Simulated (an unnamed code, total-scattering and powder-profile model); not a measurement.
# Reading a pair distribution function

The sample is crystalline AlC. Simulated PDF in the usual small-box form: Gaussian pair peaks weighted by bi bj/⟨b⟩² (atomic numbers for X-rays), the baseline −4πρ₀r, resolution damping and a Fourier cut at Qmax. Settings: neutron weights, Uiso Al 0.0073, C 0.0084 Å², Qmax 40 Å⁻¹, Qdamp 0.02 Å⁻¹, Qbroad 0 Å⁻¹, δ₂ 2.5 Å², r up to 10.0 Å.

r (Å), G (Å⁻²) and a bar:
```
     1.00      -1.00 ########
     1.20      -1.19 ########
     1.40      -1.40 ########
     1.60      -1.60 #######
     1.80      -1.59 #######
     2.00       6.96 ######################
     2.20      -1.63 #######
     2.40      -2.38 ######
     2.60      -2.59 ######
     2.80      -2.78 ######
     3.00      -2.50 ######
     3.20       6.96 ######################
     3.40       5.59 ###################
     3.60      -2.52 ######
     3.80       4.68 ##################
     4.00       0.65 ###########
     4.20      -4.05 ###
     4.40      -3.88 ####
     4.60      -0.35 ##########
     4.80      -1.97 #######
     5.00       0.98 ############
     5.20      -1.10 ########
     5.40      -4.46 ###
     5.60       5.02 ##################
     5.80       6.10 ####################
     6.00       2.06 #############
     6.20      -2.52 ######
     6.40      -4.09 ###
     6.60       0.48 ###########
     6.80       2.61 ##############
     7.00      -0.13 ##########
     7.20      -1.83 #######
     7.40       4.29 #################
     7.60      -1.26 ########
     7.80      -5.48 #
     8.00      -4.48 ###
     8.20      -0.68 #########
     8.40      -0.80 #########
     8.60       5.23 ###################
     8.80      12.10 ##############################
     9.00       2.90 ###############
     9.20      -6.14 
     9.40      -5.34 #
     9.60      -5.07 ##
     9.80       1.68 #############
    10.00       4.38 #################
```

**Question.** Assign the peaks at low r and give the coordination.

| maximum (Å) | G (Å⁻²) | heaviest pairs near it |
| --- | --- | --- |
| 2.02 | 7.1 | Al–C 2.016 Å, 4 per Al on average |
| 3.29 | 11.0 | C–C 3.292 Å, 12 per C on average; Al–Al 3.292 Å, 12 per Al on average |
| 3.86 | 5.9 | Al–C 3.861 Å, 12 per Al on average |

Weights bi bj/⟨b⟩² an atom pair: Al–Al 0.47, Al–C 0.90, C–C 1.73.

Below the shortest distance G follows −4πρ₀r with ρ₀ = 0.0793 Å⁻³, a slope of -0.996 Å⁻³. The cut at Qmax adds ripples of period 2π/Qmax = 0.16 Å.

The structure:

Space group F-43m (no. 216), a = 4.6560 Å.

```csv
site,atom,x,y,z
4a,Al,0,0,0
4c,C,1/4,1/4,1/4
```

The structure is made up (other elements in a known structure type) and was relaxed with DFT (PBE) in that symmetry; it need not be stable.

Cost of the run (unnamed code, cell relaxation, PBE, AlC, 2 atoms, k-mesh 10×10×10, cutoff 420 eV): 2.5 s of wall time on 4 threads of Arm Neoverse V1, shared host.

[Logs are printed without paths, hosts, clocks, repeated set-up lines and the standing remarks that a program may print on its own settings, such as how far it seeks lower states.]

[A formula made up here can match a known compound.]
